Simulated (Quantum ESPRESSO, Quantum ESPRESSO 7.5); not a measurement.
## 1T-ZrSSe, 2 layers, AA stacking: a series in the field along the normal

Wanted: a table for 1T-ZrSSe, 2 layers, AA stacking against the field along the normal, and what can be fitted to it.

Program: Quantum ESPRESSO 7.5. Level of theory: plane-wave DFT, PBE, GBRV ultrasoft pseudopotentials (geometry by pw.x at PBE-D3(BJ), GBRV ultrasoft). Results are calculated unless marked as measured.

## 1. The starting structure

The cell holds 6 atoms: 2 Se, 2 Zr and 2 S. Its edges and angles: a = 3.740 Å, b = 3.740 Å, c = 26.805 Å, α = 90.0°, β = 90.0°, γ = 120.0°. It derives from ZrSSe. Vacuum lies along c.

Set-up: Cell and atoms are relaxed without a field with a D3(BJ) correction and then held. Sawtooth field with dipole correction, 17 Å of vacuum in the starting cell, Fermi-Dirac smearing of 0.002 Ry; bands along a path at each field.

Members -0.05, 0.1, -0.1, 0.2, -0.2, 0.3 and -0.3 took the same steps and show in the table alone.

This sheet is a model structure: its symmetry is held, and its stability is not tested here.

## 2. Relaxing cell and ions of the reference

What the set-up leaves free in this member is relaxed.

File ref.relax.in:

```
&control
  prefix = 'ref.relax'
  outdir = './out'
  pseudo_dir = './pseudo'
  nstep = 80
  forc_conv_thr = 0.0004
  calculation = 'vc-relax'
  etot_conv_thr = 1e-06
/
&system
  ibrav = 0
  nat = 6
  ntyp = 3
  ecutwfc = 50
  ecutrho = 250
  vdw_corr = 'grimme-d3'
  dftd3_version = 4
  occupations = 'smearing'
  smearing = 'fd'
  degauss = 0.004
/
&electrons
  conv_thr = 1e-09
  mixing_beta = 0.4
  electron_maxstep = 120
  mixing_mode = 'plain'
/
&ions
/
&cell
  cell_dofree = '2Dxy'
  press_conv_thr = 0.3
/
ATOMIC_SPECIES
  Se  78.9710  se_pbe_v1.uspp.F.UPF
  Zr  91.2240  zr_pbe_v1.uspp.F.UPF
  S   32.0600  s_pbe_v1.4.uspp.F.UPF
CELL_PARAMETERS angstrom
  3.74000000000000 0.00000000000000 0.00000000000000
  -1.87000000000000 3.23893501015380 0.00000000000000
  0.00000000000000 0.00000000000000 26.80451555996088
ATOMIC_POSITIONS crystal
  Se  0.666666666700 0.333333333300 0.317110748784
  Zr  0.000000000000 0.000000000000 0.383319023225
  S   0.333333333300 0.666666666700 0.440308564935
  Se  0.666666666700 0.333333333300 0.559691435065
  Zr  0.000000000000 0.000000000000 0.625899709506
  S   0.333333333300 0.666666666700 0.682889251216
K_POINTS automatic
  12 12 1 0 0 0
```

The run is started by

```bash
$ OMP_NUM_THREADS=1 mpirun -n 4 pw.x -nk 4 -in ref.relax.in > ref.relax.out
```

What it wrote:

```text
Program PWSCF v.7.5 starts
[citation notice left out]

     Parallel version (MPI & OpenMP), running on       4 processor cores
     Number of MPI processes:                 4
     Threads/MPI process:                     1

     MPI processes distributed on     1 nodes
[...]
Current dimensions of program PWSCF are:
     Max number of different atomic species (ntypx) = 10
     Max number of k-points (npk) =  40000
     Max angular momentum in pseudopotentials (lmaxx) =  4
     Message from routine setup:
     using ibrav=0 with symmetry is DISCOURAGED, use correct ibrav instead

     K-points division:     npool     =       4
     Subspace diagonalization in iterative solution of the eigenvalue problem:
     a serial algorithm will be used

     G-vector sticks info
     --------------------
     sticks:   dense  smooth     PW     G-vecs:    dense   smooth      PW
     Sum         859     685    199               146301   104617   16677

     Using Slab Decomposition

     bravais-lattice index     =            0
     lattice parameter (alat)  =       7.0676  a.u.
     unit-cell volume          =    2191.1817 (a.u.)^3
     number of atoms/cell      =            6
     number of atomic types    =            3
     number of electrons       =        48.00
     number of Kohn-Sham states=           29
     kinetic-energy cutoff     =      50.0000  Ry
     charge density cutoff     =     250.0000  Ry
     scf convergence threshold =      1.0E-09
     mixing beta               =       0.4000
     number of iterations used =            8  plain     mixing
     energy convergence thresh.=      1.0E-06
     force convergence thresh. =      4.0E-04
     press convergence thresh. =      3.0E-01
     Exchange-correlation=  SLA  PW   PBX  PBC
                           (   1   4   3   4   0   0   0)
     nstep                     =           80

     celldm(1)=   7.067576  celldm(2)=   0.000000  celldm(3)=   0.000000
     celldm(4)=   0.000000  celldm(5)=   0.000000  celldm(6)=   0.000000

     crystal axes: (cart. coord. in units of alat)
               a(1) = (   1.000000   0.000000   0.000000 )
               a(2) = (  -0.500000   0.866025   0.000000 )
               a(3) = (   0.000000   0.000000   7.166983 )

     reciprocal axes: (cart. coord. in units 2 pi/alat)
               b(1) = (  1.000000  0.577350 -0.000000 )
               b(2) = (  0.000000  1.154701  0.000000 )
               b(3) = (  0.000000 -0.000000  0.139529 )

     PseudoPot. # 1 for Se read from file:
     ./pseudo/se_pbe_v1.uspp.F.UPF
     Pseudo is Ultrasoft + core correction, Zval =  6.0
     Generated by new atomic code, or converted to UPF format
     Using radial grid of  877 points,  6 beta functions with:
                l(1) =   0
                l(2) =   0
                l(3) =   1
                l(4) =   1
                l(5) =   2
                l(6) =   2
     Q(r) pseudized with  8 coefficients,  rinner =    1.300   1.300   1.300
                                                       1.300   1.300

     PseudoPot. # 2 for Zr read from file:
     ./pseudo/zr_pbe_v1.uspp.F.UPF
     Pseudo is Ultrasoft + core correction, Zval = 12.0
     Generated by new atomic code, or converted to UPF format
     Using radial grid of  887 points,  6 beta functions with:
                l(1) =   0
                l(2) =   0
                l(3) =   1
                l(4) =   1
                l(5) =   2
                l(6) =   2
     Q(r) pseudized with  6 coefficients,  rinner =    1.200   1.200   1.200
                                                       1.200   1.200

     PseudoPot. # 3 for S  read from file:
     ./pseudo/s_pbe_v1.4.uspp.F.UPF
     Pseudo is Ultrasoft + core correction, Zval =  6.0
     Generated by new atomic code, or converted to UPF format
     Using radial grid of  907 points,  6 beta functions with:
                l(1) =   0
                l(2) =   0
                l(3) =   1
                l(4) =   1
                l(5) =   2
                l(6) =   2
     Q(r) pseudized with  8 coefficients,  rinner =    1.300   1.300   1.300
                                                       1.300   1.300

     atomic species   valence    mass     pseudopotential
     Se                6.00    78.97100     Se( 1.00)
     Zr               12.00    91.22400     Zr( 1.00)
     S                 6.00    32.06000     S ( 1.00)

      6 Sym. Ops. (no inversion) found

   Cartesian axes

     site n.     atom                  positions (alat units)
         1        Se     tau(   1) = (   0.5000000   0.2886751   2.2727273  )
         2        Zr     tau(   2) = (   0.0000000   0.0000000   2.7472408  )
         3        S      tau(   3) = (  -0.0000000   0.5773503   3.1556839  )
         4        Se     tau(   4) = (   0.5000000   0.2886751   4.0112989  )
         5        Zr     tau(   5) = (   0.0000000   0.0000000   4.4858124  )
         6        S      tau(   6) = (  -0.0000000   0.5773503   4.8942555  )

     --------------------------------------------
     DFT-D3 Dispersion Correction (3-body terms):
     --------------------------------------------
       Reference C6 values for interpolation:

         atom   Coordination number   C6
         S          0.000           268.01
         S          0.995           261.99
         S          1.990           251.62
         Se         0.000           427.35
         Se         0.990           427.57
         Se         1.981           421.05
         Zr         0.000          3645.44
         Zr         1.935          1137.36
         Zr         3.911           917.38

       Values used:

         atom   Coordination number  R0_AB[au]  C6      C8
         Se         3.116            3.332    421.05  29958.36
         Zr         8.643            3.836    917.38 152111.45
         S          3.098            3.128    251.62  12327.26
         Se         3.171            3.332    421.05  29958.36
         Zr         8.638            3.836    917.38 152111.45
         S          3.049            3.128    251.62  12327.26

         Molecular C6 ( Ry / a.u.^6 ) =     17717.53

     number of k points=    19  Fermi-Dirac smearing, width (Ry)=  0.0040
                       cart. coord. in units 2pi/alat
        k(    1) = (   0.0000000   0.0000000   0.0000000), wk =   0.0138889
        k(    2) = (   0.0000000   0.0962250   0.0000000), wk =   0.0833333
        k(    3) = (   0.0000000   0.1924501   0.0000000), wk =   0.0833333
        k(    4) = (   0.0000000   0.2886751   0.0000000), wk =   0.0833333
[...]
negative rho (up, down):  1.243E-01 0.000E+00

     total cpu time spent up to now is      107.0 secs

     per-process dynamical memory:   154.5 Mb

     Self-consistent Calculation

     iteration #  1     ecut=    50.00 Ry     beta= 0.40
     Davidson diagonalization with overlap
     ethr =  1.00E-06,  avg # of iterations =  8.2

     negative rho (up, down):  1.243E-01 0.000E+00

     total cpu time spent up to now is      113.8 secs

     total energy              =    -334.47110559 Ry
     estimated scf accuracy    <       0.00274836 Ry

[...]
iteration # 12     ecut=    50.00 Ry     beta= 0.40
[...]
negative rho (up, down):  1.244E-01 0.000E+00

[...]
End of self-consistent calculation

[...]
the Fermi energy is     0.4360 ev

!    total energy              =    -334.47220126 Ry
     estimated scf accuracy    <          4.8E-10 Ry
     smearing contrib. (-TS)   =      -0.00007867 Ry
     internal energy E=F+TS    =    -334.47212259 Ry

     The total energy is F=E-TS. E is the sum of the following terms:
     one-electron contribution =   -1852.07111771 Ry
     hartree contribution      =     929.99292440 Ry
     xc contribution           =    -111.74669331 Ry
     ewald contribution        =     699.47990240 Ry
     DFT-D3 Dispersion         =      -0.12713838 Ry

     convergence has been achieved in  12 iterations

     negative rho (up, down):  1.244E-01 0.000E+00

     Forces acting on atoms (cartesian axes, Ry/au):

     atom    1 type  1   force =     0.00000000    0.00000000    0.02819897
     atom    2 type  2   force =     0.00000000    0.00000000    0.00131574
     atom    3 type  3   force =     0.00000000    0.00000000   -0.02494722
     atom    4 type  1   force =     0.00000000    0.00000000    0.02519802
     atom    5 type  2   force =     0.00000000    0.00000000   -0.00192710
     atom    6 type  3   force =     0.00000000    0.00000000   -0.02783841

     Total force =     0.053225     Total SCF correction =     0.000057

     Computing stress (Cartesian axis) and pressure

     negative rho (up, down):  1.244E-01 0.000E+00
          total   stress  (Ry/bohr**3)                   (kbar)     P=      -17.11
  -0.00008690   0.00000000   0.00000000          -12.78        0.00        0.00
   0.00000000  -0.00008690   0.00000000            0.00      -12.78        0.00
   0.00000000   0.00000000  -0.00017522            0.00        0.00      -25.78

     Energy error            =      1.0E-02 Ry
     Gradient error          =      2.8E-02 Ry/Bohr
     Cell gradient error     =      1.3E+01 kbar

     number of scf cycles    =   3
     number of bfgs steps    =   2

     enthalpy           old  =    -334.4618554847 Ry
     enthalpy           new  =    -334.4722012600 Ry

     CASE: enthalpy          _new < enthalpy          _old

     new trust radius        =       0.0895043410 bohr
     new conv_thr            =       0.0000000007 Ry

     new unit-cell volume =   2117.57271 a.u.^3 (   313.79190 Ang^3 )
     density =      2.14061 g/cm^3

CELL_PARAMETERS (angstrom)
   3.676643895  -0.000000000   0.000000000
  -1.838321948   3.184067014   0.000000000
   0.000000000   0.000000000  26.804515560

ATOMIC_POSITIONS (crystal)
Se               0.6666666667        0.3333333333        0.3211193518
Zr               0.0000000000        0.0000000000        0.3834676849
S                0.3333333333        0.6666666667        0.4366114740
Se               0.6666666667        0.3333333333        0.5633939500
Zr               0.0000000000        0.0000000000        0.6257312182
S                0.3333333333        0.6666666667        0.6788950537

[...]
NEW-OLD atomic charge density approx. for the potential
     New effective cutoffs (rho, wfc):  258.68   51.73

     negative rho (up, down):  1.240E-01 0.000E+00

     total cpu time spent up to now is      155.4 secs

     per-process dynamical memory:   154.5 Mb

[...]
!    total energy              =    -334.47873211 Ry
[...]
Total force =     0.008785     Total SCF correction =     0.000059
[...]
number of bfgs steps    =   3
[...]
new trust radius        =       0.0132506056 bohr
[...]
!    total energy              =    -334.47884693 Ry
[...]
Total force =     0.004635     Total SCF correction =     0.000005
[...]
number of bfgs steps    =   4
[...]
new trust radius        =       0.0091924072 bohr
[...]
!    total energy              =    -334.47892613 Ry
[...]
Total force =     0.003957     Total SCF correction =     0.000027
[...]
number of bfgs steps    =   5
[...]
new trust radius        =       0.0101116479 bohr
[...]
!    total energy              =    -334.48140743 Ry
[...]
Total force =     0.009653     Total SCF correction =     0.000023
[...]
number of bfgs steps    =  17
[...]
new trust radius        =       0.1664743186 bohr
[...]
Self-consistent Calculation

     iteration #  1     ecut=    50.00 Ry     beta= 0.40
     Davidson diagonalization with overlap
     ethr =  1.00E-06,  avg # of iterations = 12.4

     negative rho (up, down):  1.263E-01 0.000E+00

     total cpu time spent up to now is      895.4 secs

     total energy              =    -334.48066337 Ry
     estimated scf accuracy    <       0.00490727 Ry

[...]
iteration # 14     ecut=    50.00 Ry     beta= 0.40
[...]
negative rho (up, down):  1.266E-01 0.000E+00

[...]
End of self-consistent calculation

          k = 0.0000 0.0000 0.0000 ( 12985 PWs)   bands (ev):

   -49.2339 -49.1964 -27.2823 -27.2434 -27.1576 -27.1576 -27.1204 -27.1204
   -12.8851 -12.6809 -11.8948 -11.6464  -4.3561  -3.7035  -2.7750  -2.7750
    -2.7394  -2.7394  -1.5149  -0.4694   0.0228   0.0228   0.1426   0.1426
     1.3281   1.3281   1.3698   1.3698   2.0434

          k =-0.0000 0.0967 0.0000 ( 12967 PWs)   bands (ev):

   -49.2329 -49.1953 -27.2790 -27.2401 -27.1728 -27.1609 -27.1355 -27.1236
   -12.8195 -12.6171 -11.8901 -11.6523  -4.2729  -3.6383  -2.9622  -2.8669
    -2.7430  -2.7044  -1.2908  -0.5657  -0.4461  -0.2806  -0.2126  -0.0822
     1.3983   1.4437   1.5933   1.6374   2.1638

          k =-0.0000 0.1934 0.0000 ( 13022 PWs)   bands (ev):

   -49.2300 -49.1925 -27.2700 -27.2312 -27.2139 -27.1765 -27.1698 -27.1325
   -12.6368 -12.4411 -11.8744 -11.6670  -4.0569  -3.4944  -3.2897  -3.0300
    -2.6690  -2.6214  -1.5474  -1.4120  -0.8524  -0.5961  -0.4563  -0.3355
     1.3133   1.3465   2.0654   2.1040   2.4120

          k =-0.0000 0.2901 0.0000 ( 13058 PWs)   bands (ev):

   -49.2262 -49.1886 -27.2720 -27.2550 -27.2345 -27.2162 -27.1819 -27.1446
   -12.3819 -12.2047 -11.8370 -11.6767  -3.9043  -3.4959  -3.3604  -3.1021
    -2.6096  -2.5479  -2.4008  -2.1779  -0.8904  -0.8750  -0.7295  -0.5169
     1.1037   1.1472   2.4451   2.5073   2.6480

          k =-0.0000 0.3868 0.0000 ( 13064 PWs)   bands (ev):

   -49.2223 -49.1847 -27.3254 -27.2879 -27.2438 -27.2050 -27.1940 -27.1567
   -12.1479 -12.0127 -11.7455 -11.6334  -4.0496  -3.8086  -3.4405  -3.0578
    -2.7695  -2.6109  -2.5332  -2.2623  -1.3043  -0.9968  -0.8409  -0.8017
     0.8968   0.9730   2.7013   2.7682   2.8973

          k =-0.0000 0.4835 0.0000 ( 13102 PWs)   bands (ev):

   -49.2194 -49.1819 -27.3651 -27.3274 -27.2346 -27.2029 -27.1958 -27.1656
   -12.0334 -11.9449 -11.6060 -11.5090  -4.3744  -4.2639  -3.4292  -2.9925
    -2.6505  -2.5602  -2.5538  -2.2852  -1.6279  -1.0393  -1.0176  -0.8442
     0.7667   0.8555   2.8731   2.9190   3.1399

[...]
1.81
[key lines of the parts left out:]
total energy              =    -334.48183469 Ry
the Fermi energy is     0.3959 ev
convergence has been achieved in  14 iterations
```

Run time: 20 min. Hardware: 4 MPI ranks of Arm Neoverse V2, shared host; peak memory 1.2 GiB; 79 min of CPU time.

Relaxation path (22 of 24):

| step | energy less that of the first step (eV) | largest force (eV/Å) | volume (Å³) |
| --- | --- | --- | --- |
| 1 | 0.0000 | 1.3947 | 324.70 |
| 2 | -0.1821 | 1.0832 | 321.59 |
| 3 | -0.3228 | 0.7250 | 318.31 |
| 4 | -0.4117 | 0.1449 | 313.79 |
| 5 | -0.4132 | 0.0737 | 313.57 |
| 6 | -0.4143 | 0.0468 | 313.84 |
| 8 | -0.4176 | 0.0733 | 315.35 |
| 9 | -0.4195 | 0.0811 | 316.90 |
| 10 | -0.4203 | 0.0744 | 318.07 |
| 11 | -0.4209 | 0.0658 | 318.56 |
| 12 | -0.4217 | 0.0584 | 318.93 |
| 13 | -0.4231 | 0.0553 | 319.31 |
| 14 | -0.4252 | 0.0655 | 319.71 |
| 15 | -0.4284 | 0.0804 | 320.15 |
| 16 | -0.4332 | 0.1051 | 320.62 |
| 17 | -0.4400 | 0.1332 | 321.15 |
| 19 | -0.4539 | 0.1791 | 321.46 |
| 20 | -0.4577 | 0.1456 | 320.48 |
| 21 | -0.4625 | 0.0770 | 318.55 |
| 22 | -0.4638 | 0.0085 | 316.94 |
| 23 | -0.4638 | 0.0061 | 317.00 |
| 24 | -0.4638 | 0.0061 | 317.00 |

| cell as run | before | after | change |
| --- | --- | --- | --- |
| a (Å) | 3.740 | 3.695 | -1.2 % |
| b (Å) | 3.740 | 3.695 | -1.2 % |

The atoms that moved most (Å, along periodic axes as changes of fractional coordinates times the final cell, across vacuum about the mean position):

| atom | dx | dy | dz | length |
| --- | --- | --- | --- | --- |
| S6 | 0.000 | 0.000 | -0.410 | 0.410 |
| Se1 | 0.000 | 0.000 | 0.409 | 0.409 |
| Zr5 | 0.000 | 0.000 | -0.286 | 0.286 |
| Zr2 | 0.000 | 0.000 | 0.285 | 0.285 |
| S3 | 0.000 | 0.000 | 0.159 | 0.159 |
| Se4 | 0.000 | 0.000 | -0.157 | 0.157 |

Final coordinates:

```xyz
6
Lattice="3.6954 0.0000 0.0000 -1.8477 3.2003 0.0000 0.0000 0.0000 26.8045" Properties=species:S:1:pos:R:3
Se    1.8477    1.0668    8.9094
Zr    0.0000    0.0000   10.5597
S     0.0000    2.1335   11.9614
Se    1.8477    1.0668   14.8450
Zr    0.0000    0.0000   16.4909
S     0.0000    2.1335   17.8942
```

 The last row is no step: it is a fresh SCF in the final cell with a new plane-wave basis, +0 meV from the row before.

This step gave:

- free energy: -4550.8671 eV
- energy at zero smearing: -4550.8669 eV
- Fermi energy: 0.477 eV

[end of part 1 of 4]

[Logs are printed without paths, hosts, clocks, repeated set-up lines and the standing remarks that a program may print on its own settings, such as how far it seeks lower states.]

[Hosts, paths, dates, database ids (printed as entryN), source tags and the programs' standing remarks are cut or masked in the printed files.]

[Maps of the electrostatic potential energy from the unnamed code leave out the sawtooth potential of an applied field or a dipole correction, so their vacuum need not be flat; planar profiles and work functions include it.]
